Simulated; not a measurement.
Computed results, one entry a study.

```cif
data_bah2
_symmetry_space_group_name_H-M 'P-3m1'
_symmetry_Int_Tables_number 164
_cell_length_a 4.2561
_cell_length_b 4.2561
_cell_length_c 4.3139
_cell_angle_alpha 90.000
_cell_angle_beta 90.000
_cell_angle_gamma 120.000
_cell_volume 67.67
loop_
_atom_site_label
_atom_site_type_symbol
_atom_site_symmetry_multiplicity
_atom_site_Wyckoff_symbol
_atom_site_fract_x
_atom_site_fract_y
_atom_site_fract_z
_atom_site_occupancy
Ba1 Ba 1 a 0.00000 0.00000 0.00000 1
H1 H 2 d 0.33333 0.66667 0.23709 1
_calc_subject 'BaH2 (model cell, started as CdI2 type): phonons and vibrational spectra'
_calc_method 'DFT PBE, scalar-relativistic, plane waves, PAW'
_calc_program 'unnamed code'
_calc_settings_of_one_run 'cutoff 420 eV, 6×6×4 k-mesh, 3×3×2 q-mesh, fixed occupations'
_calc_cost '2 runs, 4.6 min in all on 4 threads of Arm Neoverse V2, shared host (the runs of this entry)'
_calc_notes 'The structure was built from a prototype and need not be the compound’s stable phase. The program’s warnings: phonon interpolation lacks quadrupole term and vibrations at or below zero. The program warns that the interpolation holds no quadrupole term, so branches close to Γ can be off in this crystal. Spin-orbit coupling is left out, which can matter for the heavy elements here. The starting cell was built on a prototype and not taken from a measurement, so the phase need not exist. With the macroscopic field of the longitudinal modes the top of the zone-centre spectrum lies at 925 cm⁻¹, against 801 cm⁻¹ without it. With the field response the log warns that the k mesh is coarse for the force constants too, so the frequencies may not be converged. The q mesh stands for a supercell only 8.6 Å across, so branches between the solved wavevectors are rough. These are harmonic frequencies at zero temperature: anharmonic shifts, linewidths and thermal expansion are left out.'
_calc_space_group_within_0p01_a 'P-3m1'
_calc_volume_per_atom '22.6 Å³'
_calc_gap_on_the_k_mesh '1.47 eV'
_calc_highest_optical_mode_at_the_zone_centre_no_lo_to_term '801 cm⁻¹'
_calc_top_of_the_zone_centre_spectrum_with_the_field '925 cm⁻¹'
_calc_lowest_optical_zone_centre_mode '-248 cm⁻¹'
_calc_mean_high_frequency_dielectric_constant '3.97'
_calc_largest_born_charge_third_of_the_trace '2.40 e'
_calc_lowest_mode_on_the_q_mesh_acoustic_modes_at_gamma_apart '-248 cm⁻¹'
_calc_highest_frequency_on_the_path_or_at_a_solved_wavevector '950 cm⁻¹'
_calc_imaginary_modes_on_the_3x3x2_q_mesh 'yes'
```

[Logs are printed without paths, hosts, clocks, repeated set-up lines and the standing remarks that a program may print on its own settings, such as how far it seeks lower states.]

[Hosts, paths, dates, database ids (printed as entryN), source tags and the programs' standing remarks are cut or masked in the printed files.]
